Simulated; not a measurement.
# Li3SeF (model cell, started as antiperovskite): phonon inputs changed

Which inputs matter for the phonons of Li3SeF (model cell, started as antiperovskite), and which break the run?

Method: DFT PBE, scalar-relativistic, plane waves, PAW; PAW set soft_1.

The structure was built from a prototype and need not be the compound's stable phase.

### 1. Starting point

The structure is cubic, space group Pm-3m (No. 221). Conventional cell: a = 3.996 Å, b = 3.996 Å, c = 3.996 Å, α = 90.00°, β = 90.00°, γ = 90.00°. Se has 12 Li at 2.83 Å nearest. Nearest to F lie 6 Li at 2.00 Å. Nearest to Li lie 2 F at 2.00 Å and 4 Se at 2.83 Å and 8 Li at 2.83 Å. Farther neighbours and most contacts between anions are not listed.

### 2. Modes at Γ

The cell comes from relaxations at this level that are not shown. The zone centre comes first: it holds the modes that light can see, as far as symmetry allows. The response to a homogeneous field gives the Born charges and the dielectric tensor.

input.yaml

```yaml
crystal:
  lattice:
    - [3.9956403211, 0.0, 0.0]
    - [0.0, 3.9956403211, 0.0]
    - [0.0, 0.0, 3.9956403211]
  atoms:
    - { symbol: Se, position: [0.0, 0.0, 0.0] }
    - { symbol: F, position: [0.5, 0.5, 0.5] }
    - { symbol: Li, position: [0.5, 0.5, 0.0] }
    - { symbol: Li, position: [0.5, 0.0, 0.5] }
    - { symbol: Li, position: [0.0, 0.5, 0.5] }
kpoints:
  mp_grid: { grid: [12, 12, 12] }
hamiltonian:
  xc: pbe
  pseudopotentials: { kind: paw, paw: { folder: soft_1 } }
scf:
  occupations: { method: fixed }
output:
  eigenvalues: true
phonons:
  method: dfpt
  dielectric: true
  rigid_motions: translations
```

The run is started by

```console
$ dft run input.yaml --threads 8 --pin off --max-ram 16384MiB --backend cpu --events-out ev --progress --plain --runs-dir out
```

Numbers of over 12 decimals in the logs are rounded to 6 here.

The program printed:

```text
Engine: dft, aarch64-unknown-linux-gnu
Pseudopotentials: kind: paw
Pseudopotential: Se, paw, valence charge 16, recommended cutoff 420 eV (normal), soft_1/Se.paw
Pseudopotential: F, paw, valence charge 7, recommended cutoff 420 eV (normal), soft_1/F.paw
Pseudopotential: Li, paw, valence charge 3, recommended cutoff 420 eV (normal), soft_1/Li.paw
Functional definition: PBE
  parameter kappa = 0.804
  parameter beta = 0.066725
  exchange = pbe_x(kappa = kappa, mu = beta*pi^2/3)
  correlation = pbe_c(beta = beta)
Crystal: 5 atoms, lattice volume = 63.791 Å³
Basis set: ecut = 420 eV, 1237 PW (Γ), exchange–correlation on 54×54×54 points (8 copies of the dense FFT grid, shifted against one another)
Bands: 21, of which v1, the nominal top of the filled ones, is band 16 counted from 1 (15 counted from 0)
Symmetry: 48 space group operations
k-points: 518 of 1728 (irreducible under 2 space group operations, time reversal used)
Non-local potential: Se, projectors of the file, l = 0: 2, l = 1: 2, l = 2: 3, l = 3: 1
Non-local potential: F, projectors of the file, l = 0: 2, l = 1: 2, l = 2: 1
Non-local potential: Li, projectors of the file, l = 0: 3, l = 1: 2, l = 2: 1
PAW form: soft (Blöchl's): semilocal exchange-correlation on the pseudo side does not see the compensation charge
PAW one-centre angular grid: Se, 590 points (default); XC on 64 Gauss nodes
PAW one-centre angular grid: F, 110 points (default); XC on 64 Gauss nodes
PAW one-centre angular grid: Li, 110 points (default); XC on 96 Gauss nodes
Initial density: superposition of atomic densities (chi_scale 0.1, normalization cell, long waves kept (reshape's long-wave potential 0.01 eV rms))
Initial wavefunctions: pseudopotential atomic-orbital guess
Functional: x = pbe(κ = 0.804, μ = 0.219515), c = pbe(β = 0.066725)
SCF iter   1: F=—  HF=-6902.650844 eV  |F-HF|=—  |Δ(HF+E_count)|=         —  Δρ=1.78e-1  dr2=1.96e1  ethr=3.10e-3  ⟨swp⟩=4.0  Hψ=43001  notcnv=0  defer=663
preconditioner: auto → Resta (q_TF=auto, 2.432 Å⁻¹)  ε∞=4.1  [insulator: Δε(μ)=3.454 eV  Ē_g=9.893 eV  n_scr=18 (ndim 8)  ℏωp=17.4 eV  f_vac=0.000  ε∞_Penn≈4.1]
SCF iter   2: F=—  HF=-6898.700393 eV  |F-HF|=—  |Δ(HF+E_count)|=    3.95e0  Δρ=8.22e-2  dr2=2.03e0  ethr=3.10e-3  ⟨swp⟩=3.9  Hψ=31092  notcnv=0  defer=1163
SCF iter   3: F=—  HF=-6898.261694 eV  |F-HF|=—  |Δ(HF+E_count)|=   4.39e-1  Δρ=2.74e-2  dr2=3.89e-1  ethr=3.10e-3  ⟨swp⟩=2.0  Hψ=20654  notcnv=0  defer=856
SCF iter   4: F=—  HF=-6898.186460 eV  |F-HF|=—  |Δ(HF+E_count)|=   7.52e-2  Δρ=6.63e-3  dr2=3.70e-2  ethr=1.21e-3  ⟨swp⟩=2.0  Hψ=18909  notcnv=0  defer=658
SCF iter   5: F=—  HF=-6898.177272 eV  |F-HF|=—  |Δ(HF+E_count)|=   9.19e-3  Δρ=1.41e-3  dr2=1.21e-3  ethr=1.16e-4  ⟨swp⟩=2.0  Hψ=17015  notcnv=0  defer=1449
SCF iter   6: F=—  HF=-6898.177155 eV  |F-HF|=—  |Δ(HF+E_count)|=   1.16e-4  Δρ=7.79e-4  dr2=2.77e-4  ethr=3.77e-6  ⟨swp⟩=2.0  Hψ=22074  notcnv=0  defer=1531
SCF iter   7: F=—  HF=-6898.176975 eV  |F-HF|=—  |Δ(HF+E_count)|=   1.80e-4  Δρ=1.60e-4  dr2=1.48e-5  ethr=8.65e-7  ⟨swp⟩=2.0  Hψ=19094  notcnv=0  defer=1287
SCF iter   8: F=—  HF=-6898.176983 eV  |F-HF|=—  |Δ(HF+E_count)|=   7.89e-6  Δρ=4.06e-5  dr2=1.17e-6  ethr=4.61e-8  ⟨swp⟩=2.0  Hψ=13986  notcnv=0  defer=583
SCF iter   9: F=—  HF=-6898.176983 eV  |F-HF|=—  |Δ(HF+E_count)|=   5.55e-8  Δρ=5.32e-6  dr2=1.83e-8  ethr=3.65e-9  ⟨swp⟩=2.9  Hψ=18441  notcnv=0  defer=545
SCF iter  10: F=—  HF=-6898.176983 eV  |F-HF|=—  |Δ(HF+E_count)|=  7.57e-10  Δρ=7.04e-7  dr2=2.95e-10  ethr=5.71e-11  ⟨swp⟩=2.0  Hψ=18648  notcnv=0  defer=545
SCF iter  11: F=-6898.176983 eV  HF=-6898.176983 eV  |F-HF|=1.82e-12  |Δ(HF+E_count)|=  2.46e-10  Δρ=1.21e-7  dr2=7.38e-12  ethr=1.00e-12  ⟨swp⟩=10.2  Hψ=62815  notcnv=0
SCF 1 converged in 11 iterations: F = -6898.176983 eV  dr2 = 7.38e-12
  greatest PAW one-centre occupation: 1.000 electrons in one spin orbital (limit 2), on the Se atom at site 0 (counted from 0), in its partial waves of l = 2
DFPT response loops at Γ: preconditioner auto → none (the input reference at scf.mixing.eps_inf says where Resta's filter doesn't serve); β = 0.50; Broyden in place of MSR1
── the response to a field inside a basis, on 12×12×12 k-points: an SCF that follows is theirs, and a resumed run solves both again ──
Bands: 17, of which v1, the nominal top of the filled ones, is band 16 counted from 1 (15 counted from 0)
k-points: 56 of 1728
Initial density: handed on by an earlier stage of this run
Initial wavefunctions: pseudopotential atomic-orbital guess (no wavefunctions were taken with the density)
Eigensolver: Dense (56 Hₖ)
SCF iter   1: F=—  HF=-6898.171727 eV  |F-HF|=—  |Δ(HF+E_count)|=         —  Δρ=1.73e-4  dr2=4.20e-6  ethr=1.00e-1
preconditioner: auto → Resta (q_TF=auto, 2.432 Å⁻¹)  ε∞=4.3  [insulator: Δε(μ)=3.962 eV  Ē_g=9.633 eV  n_scr=18 (ndim 8)  ℏωp=17.4 eV  f_vac=0.000  ε∞_Penn≈4.3]
SCF iter   2: F=—  HF=-6898.171730 eV  |F-HF|=—  |Δ(HF+E_count)|=   2.75e-6  Δρ=6.53e-5  dr2=1.16e-6  ethr=1.31e-8
SCF iter   3: F=—  HF=-6898.171731 eV  |F-HF|=—  |Δ(HF+E_count)|=   1.13e-6  Δρ=3.41e-5  dr2=2.34e-7  ethr=3.63e-9
SCF iter   4: F=-6898.171732 eV  HF=-6898.171732 eV  |F-HF|=8.45e-10  |Δ(HF+E_count)|=   3.39e-7  Δρ=2.38e-6  dr2=4.21e-9  ethr=7.32e-10
SCF 1 converged in 4 iterations: F = -6898.171732 eV  dr2 = 4.21e-9
DFPT response loops at Γ: mixed as the last ones told, above
SCF converged after 11 iterations
Free energy (F): -6898.176983 eV
Harris-Foulkes:  -6898.176983 eV  (|F-HF|=1.82e-12)
Internal energy: -6898.176983 eV  (E = F + TS)
E sigma→0 (E₀):  -6898.176983 eV
Fermi energy:    5.010373 eV
--- Per-component energies (eV) ---
  E_band       = -687.148900
  E_kinetic    = 360.896992
  E_local      = -3683.140948  (includes V_loc(G=0)·N_el)
  E_nonlocal   = -326.259673
  E_hartree    = 1751.432341
  E_xc         = -191.640571
  E_vxc        = -227.364684  (∫ρ·V_xc dr)
  E_paw        = -2407.640423  (= ΣΔE_a)
  E_vpaw       = -314.146537  (= ΣTr[D̂ρ^β])
  E_aug_tail   = 0.001286  (compensation charges beyond the density's cutoff)
  E_ewald      = -2401.825987
  E_smearing   = -0.000000  (= −TS)
  E_closure    = -0.000000  (closes the sum)
  Σ components = -6898.176983   (vs F -6898.176983, Δ=0.00e0)
--- Band table (eV; the first three rows and the last of 518) ---
  k-point 0: bands = [... 12 lower, -1.1341, 4.3529, 4.3529, 4.3529, 8.7586, 10.6126, 10.6126, 14.9622, ... 1 higher]
  k-point 1: bands = [... 12 lower, -1.1120, 4.1448, 4.3618, 4.3618, 8.8941, 10.5765, 10.8597, 14.4741, ... 1 higher]
  k-point 2: bands = [... 12 lower, -1.0488, 3.6532, 4.3868, 4.3868, 9.1633, 10.4818, 11.5984, 13.5431, ... 1 higher]
  k-point 517: bands = [... 12 lower, -0.8031, 2.3096, 2.3096, 2.3096, 11.1860, 11.1860, 11.1860, 11.7224, ... 1 higher]
--- Phonons (Γ-DFPT): 4 representative perturbations + reference, on 518 of 1728 k-points (Σ response iterations 13) ---
  k mesh reduced under 2 symmetry operations, with k and −k counted as one. Each operation leaves every solved perturbation unchanged. A smaller set is not considered because the run solves the response to a homogeneous field
  ASR residual: 3.409e-3 → 0.000e0 eV/Å²; symmetrization residual: 1.445e-6 eV/Å²
  ASR residual per site (eV/Å²): 4.79e-5 2.09e-3 3.41e-3 3.41e-3 3.41e-3
  Γ frequencies (cm⁻¹): 0.00 0.00 0.00 149.44 149.44 149.44 193.03 193.03 193.03 268.35 268.35 268.35 397.78 397.78 397.78
  ε∞ (high-frequency dielectric tensor):
        4.241124     0.000000    -0.000000
        0.000000     4.241124     0.000000
       -0.000000     0.000000     4.241124
  ε⁰ (static dielectric tensor: ions relaxed, cell fixed):
       22.196298     0.000000     0.000000
        0.000000    22.196298    -0.000000
        0.000000    -0.000000    22.196298
  ε⁰ − ε∞ (ionic part):
       17.955173     0.000000     0.000000
        0.000000    17.955173    -0.000000
        0.000000    -0.000000    17.955173
  softest optical mode at Γ: 149.44 cm⁻¹; the repairs (sum rule, projections) moved no ω² at Γ by more than (11.59 cm⁻¹)²
  Born effective charges Z* (e; rows j = field, columns β = displacement):
    site 0:
        -1.99659    0.00000    0.00000
        -0.00000   -1.99659    0.00000
         0.00000   -0.00000   -1.99659
    site 1:
        -1.58107   -0.00000    0.00000
         0.00000   -1.58107    0.00000
         0.00000    0.00000   -1.58107
    site 2:
         1.36271   -0.00000    0.00000
         0.00000    1.36271    0.00000
        -0.00000    0.00000    0.85223
    site 3:
         1.36271    0.00000    0.00000
         0.00000    0.85223    0.00000
        -0.00000    0.00000    1.36271
    site 4:
         0.85223   -0.00000    0.00000
        -0.00000    1.36271    0.00000
         0.00000    0.00000    1.36271
  Z* charge neutrality: 8.933e-4 e pre-enforcement
  solved inside a basis spanned on kpoints, on 12×12×12 k-points, its susceptibility summed on 16×16×16: ε∞ is read to err by 1.1e-2, Z* by 1.7e-2 e (field_mesh: kpoints solves on kpoints); Z* is corrected for what the basis lacks
  optical modes at Γ without the LO–TO term, one row a degenerate level:
      ω (cm⁻¹)  modes    IR ((D/Å)²/amu)
        149.44      3            26.6691
        193.03      3             0.0000
        268.35      3            29.8493
        397.78      3             0.3649
  optical modes at Γ + LO–TO along q̂ = [1.0000, 0.0000, 0.0000]:
      ω (cm⁻¹)  modes    IR ((D/Å)²/amu)
        149.44      2            17.7794
        193.03      3             0.0000
        204.41      1             0.4678
        268.35      2            19.8995
        395.13      1             0.5464
        397.78      2             0.2433
        451.82      1            17.9469
  optical modes at Γ + LO–TO along q̂ = [0.0000, 1.0000, 0.0000]:
      ω (cm⁻¹)  modes    IR ((D/Å)²/amu)
        149.44      2            17.7794
        193.03      3             0.0000
        204.41      1             0.4678
        268.35      2            19.8995
        395.13      1             0.5464
        397.78      2             0.2433
        451.82      1            17.9469
  optical modes at Γ + LO–TO along q̂ = [0.0000, 0.0000, 1.0000]:
      ω (cm⁻¹)  modes    IR ((D/Å)²/amu)
        149.44      2            17.7794
        193.03      3             0.0000
        204.41      1             0.4678
        268.35      2            19.8995
        395.13      1             0.5464
        397.78      2             0.2433
        451.82      1            17.9469
```

It took 78 s on 8 threads of Arm Neoverse V1, shared host; peak memory 2.7 GiB; 9.4 min of CPU time.

Reading the cycles: dr2 is the Hartree energy of the density residual (eV), the measure of convergence; HF is the Harris–Foulkes estimate of the energy, which meets the free energy F at convergence.

This step gave:

```
gap on the k-mesh                                       : 3.748 eV
volume per atom                                         : 12.76 Å³
sum-rule residual before enforcement                    : 0.003409 eV/Å²
miss of the charge sum rule                             : 8.93e-4 e
estimated error of the dielectric tensor                : 0.01104
estimated error of the Born charges                     : 0.01714 e
point group                                             : m-3m
highest optical mode at the zone centre (no LO-TO term) : 397.8 cm⁻¹
lowest optical zone-centre mode                         : 149.4 cm⁻¹
mean high-frequency dielectric constant                 : 4.241
largest Born charge (third of the trace)                : -1.997 e
mean static dielectric constant                         : 22.20
top of the zone-centre spectrum with the field          : 451.8 cm⁻¹
```

Without the LO-TO term. Patterns of degenerate modes are one choice out of their space. Modes at Γ, with each element's share of the kinetic energy:

```
mode  frequency (cm⁻¹)  symmetry  Se %  F %  Li %
   1               0.0  acoustic    66   16    18
   2               0.0  acoustic    66   16    18
   3               0.0  acoustic    66   16    18
   4             149.4       T1u    30   11    59
   5             149.4       T1u    30   11    59
   6             149.4       T1u    30   11    59
   7             193.0       T2u     0    0   100
   8             193.0       T2u     0    0   100
   9             193.0       T2u     0    0   100
  10             268.4       T1u     3   71    26
  11             268.4       T1u     3   71    26
  12             268.4       T1u     3   71    26
  13             397.8       T1u     0    3    97
  14             397.8       T1u     0    3    97
  15             397.8       T1u     0    3    97
```

Displacements in mode 5 (149.4 cm⁻¹), the largest set to 1:
```
Se1  0.33 -0.11 -0.27
F2  -0.40  0.13  0.33
Li3 -1.00  0.32  0.57
Li4 -1.00  0.23  0.81
Li5 -0.71  0.32  0.81
```

Displacements in mode 9 (193.0 cm⁻¹), the largest set to 1:
```
Se1  0.00  0.00  0.00
F2   0.00  0.00  0.00
Li3  0.16 -0.43  0.00
Li4 -0.16  0.00 -1.00
Li5  0.00  0.43  1.00
```

Before it was imposed, the acoustic sum rule was missed by 0.0034 eV/Å² and the charge sum rule by 8.9e-4 e. Small misses are needed for a sound result but don't prove that mesh and cutoff are converged. The lowest optical mode is real, 149 cm⁻¹.

### 3. The dispersion

Stability and thermal properties need the whole zone. Linear response on a 4×4×4 q mesh gives force constants as far as a supercell of that size would, and the tensors from the zone-centre run are typed in so that the long-range dipole term is interpolated apart.

input.yaml, the sections that differ from step 2:

```yaml
phonons:
  method: dfpt
  qmesh: [4, 4, 4]
  temperatures: { t_max: 1000, t_step: 50 }
  qpath:
    path:
      - [[0.0, 0.0, 0.0], [0.0, 0.5, 0.0], [0.5, 0.5, 0.0], [0.0, 0.0, 0.0], [0.5, 0.5, 0.5], [0.0, 0.5, 0.0]]
      - [[0.5, 0.5, 0.5], [0.5, 0.5, 0.0]]
    npoints: 10
  non_analytic_term:
    high_frequency_dielectric_tensor: [[4.2411, 0.0, 0.0], [0.0, 4.2411, 0.0], [0.0, 0.0, 4.2411]]
    born_effective_charges:
      - { species: Se, tensor: [[-1.9966, 0.0, 0.0], [0.0, -1.9966, 0.0], [0.0, 0.0, -1.9966]] }
      - { species: F, tensor: [[-1.5811, 0.0, 0.0], [0.0, -1.5811, 0.0], [0.0, 0.0, -1.5811]] }
      - { species: Li, tensor: [[1.3627, 0.0, 0.0], [0.0, 1.3627, 0.0], [0.0, 0.0, 0.8522]] }
      - { species: Li, tensor: [[1.3627, 0.0, 0.0], [0.0, 0.8522, 0.0], [0.0, 0.0, 1.3627]] }
      - { species: Li, tensor: [[0.8522, 0.0, 0.0], [0.0, 1.3627, 0.0], [0.0, 0.0, 1.3627]] }
    source: "zone-centre run at this cell"
# crystal, kpoints, hamiltonian, scf, output: as in step 2
```

The program printed:

```text
[...]
Crystal: 5 atoms, lattice volume = 63.791 Å³
Basis set: ecut = 420 eV, 1237 PW (Γ), exchange–correlation on 54×54×54 points (8 copies of the dense FFT grid, shifted against one another)
Bands: 21, of which v1, the nominal top of the filled ones, is band 16 counted from 1 (15 counted from 0)
Symmetry: 48 space group operations
k-points: 84 of 1728
[...]
SCF iter   1: F=—  HF=-6902.650848 eV  |F-HF|=—  |Δ(HF+E_count)|=         —  Δρ=1.78e-1  dr2=1.96e1  ethr=3.10e-3  ⟨swp⟩=4.0  Hψ=7000  notcnv=0  defer=114
[...]
SCF iter  11: F=-6898.176983 eV  HF=-6898.176983 eV  |F-HF|=0.00e0  |Δ(HF+E_count)|=  2.42e-10  Δρ=1.22e-7  dr2=7.41e-12  ethr=1.00e-12  ⟨swp⟩=9.0  Hψ=10895  notcnv=0
SCF 1 converged in 11 iterations: F = -6898.176983 eV  dr2 = 7.41e-12
[...]
NSCF: frozen V_eff on 84 k-points
[...]
DFPT response loops at q = (0, 0, 0) (fractional): preconditioner auto → none (the input reference at scf.mixing.eps_inf says where Resta's filter doesn't serve); β = 0.50; Broyden in place of MSR1
[...]
SCF converged after 11 iterations
Free energy (F): -6898.176983 eV
[...]
Internal energy: -6898.176983 eV  (E = F + TS)
E sigma→0 (E₀):  -6898.176983 eV
Fermi energy:    5.010373 eV
[...]
--- Band table (eV; the first three rows and the last of 84) ---
  k-point 0: bands = [... 12 lower, -1.1341, 4.3529, 4.3529, 4.3529, 8.7586, 10.6126, 10.6126, 14.9622, ... 1 higher]
  k-point 1: bands = [... 12 lower, -1.1120, 4.1448, 4.3618, 4.3618, 8.8941, 10.5765, 10.8597, 14.4741, ... 1 higher]
  k-point 2: bands = [... 12 lower, -1.0488, 3.6532, 4.3868, 4.3868, 9.1633, 10.4818, 11.5984, 13.5431, ... 1 higher]
  k-point 83: bands = [... 12 lower, -0.8031, 2.3096, 2.3096, 2.3096, 11.1860, 11.1860, 11.1860, 11.7224, ... 1 higher]
--- Phonons (Γ-DFPT): 4 representative perturbations + reference (Σ response iterations 12) ---
  ASR residual: 3.408e-3 → 0.000e0 eV/Å²; symmetrization residual: 2.895e-6 eV/Å²
  ASR residual per site (eV/Å²): 4.62e-5 2.09e-3 3.41e-3 3.41e-3 3.41e-3
[...]
--- Phonons (arbitrary-q DFPT): 10 irreducible q on the 4×4×4 mesh ---
  q = [0.0000, 0.0000, 0.0000] (star 1, of the zone-centre solve; hermiticity 1.44e-6, symmetrization 8.58e-12): -0.00 0.00 0.00 149.44 149.44 149.44 193.03 193.03 193.03 268.35 268.35 268.35 397.78 397.78 397.78
  q = [0.0000, 0.0000, 0.2500] (star 6, 9 solved perturbations in 4536 linear systems a pass and spin channel, the states on 588 of 1728 k-point pairs; hermiticity 7.66e-7, symmetrization 1.20e-12): 65.00 65.00 101.00 151.09 151.09 203.81 203.81 205.01 212.02 270.64 270.64 395.00 395.00 404.93 461.60
[...]
q = [0.0000, 0.2500, -0.5000] (star 12, 15 solved perturbations on 588 of 1728 k-point pairs; hermiticity 2.75e-7, symmetrization 2.97e-11): 88.81 102.23 123.09 125.68 177.77 178.52 209.70 223.31 263.69 264.03 271.83 335.79 383.69 430.76 488.23
[...]
sum rule: each row above includes the acoustic sum rule's correction from the zone centre's row sums; it moved no ω² by more than (11.56 cm⁻¹)²
  mesh force constants: q→R imaginary residual 2.05e-18; ASR residual 3.408e-3 → 0.000e0 eV/Å²; symmetrization residual 6.217e-15 eV/Å²
  interpolated dispersion: 63 rows × 15 modes
  density of states and harmonic sums: on the 16×16×16 q-mesh, interpolated from the force constants of a 4×4×4 supercell (with the dipole–dipole term of supplied tensors)
  largest difference from the sums on the solved wave vectors: F 8.55e-3 eV, S 1.26e-5 and C_V 3.94e-6 eV/K
  zero-point energy: 0.223236 eV/cell   skipped modes (ω ≤ 0): 3   left out of the sums: 4.88e-5 of the cell's modes: C_V's classical limit lies that fraction below 3 k_B per atom; for a crystal, a wire or a layer, F and S can be off by more, and a phonons.interpolated_qmesh denser along its periods is the remedy for the sampling
```

It took 14 min on 8 threads; peak memory 4.9 GiB; 1.8 h of CPU time.

This step gave:

```yaml
sum_rule_residual_before_enforcement: 0.003408 eV/Å²
lowest_frequency_on_the_path: 0 cm⁻¹
highest_frequency_on_the_path_or_at_a_solved_wavevector: 573.9 cm⁻¹
mean_frequency: 240.1 cm⁻¹
debye_temperature_second_moment: 499 K
logarithmic_mean_frequency: 208.8 cm⁻¹
lowest_mode_on_the_q_mesh_acoustic_modes_at_gamma_apart: 37.87 cm⁻¹
zero_point_energy_per_atom: 44.65 meV
heat_capacity_at_300_k: 21.95 J/(mol atoms K)
vibrational_entropy_at_300_k: 26.51 J/(mol atoms K)
```

Frequencies (cm⁻¹) solved at each irreducible wavevector; negative means imaginary. Frequencies by wavevector, by row:

```csv
q in reciprocal lattice units,star,mode 1,mode 2,mode 3,mode 4,mode 13,mode 14,mode 15
0 0 0,1,0,0,0,149.4,397.8,397.8,397.8
0 0 0.25,6,65,65,101,151.1,395,404.9,461.6
0 0 -0.5,3,92.1,92.1,141.6,150.9,392.3,418.7,463.1
0 0.25 0.25,12,79.6,80.5,120.9,142.4,389.5,428,463.5
0 0.25 -0.5,12,88.8,102.2,123.1,125.7,383.7,430.8,488.2
0 -0.5 -0.5,3,42.5,85.1,111.7,111.7,374.7,426.4,529.4
0.25 0.25 0.25,8,94.8,94.8,117.7,140.2,352.3,389.6,501
0.25 0.25 -0.5,12,101.2,109.5,119,122.7,348.4,375,528.4
0.25 -0.5 -0.5,6,40.2,112.5,117.2,117.2,336.6,353.8,556.4
-0.5 -0.5 -0.5,1,37.9,37.9,37.9,129.5,305.1,305.1,573.9
```

Symmetry leaves 10 wavevectors to solve. The lowest mode among them, the acoustic zeros apart, lies at q = (-0.5, -0.5, -0.5) and is real, 37.9 cm⁻¹.

(Continued in part 2 of 2.)

[Logs are printed without paths, hosts, clocks, repeated set-up lines and the standing remarks that a program may print on its own settings, such as how far it seeks lower states.]

[Hosts, paths, dates, database ids (printed as entryN), source tags and the programs' standing remarks are cut or masked in the printed files.]
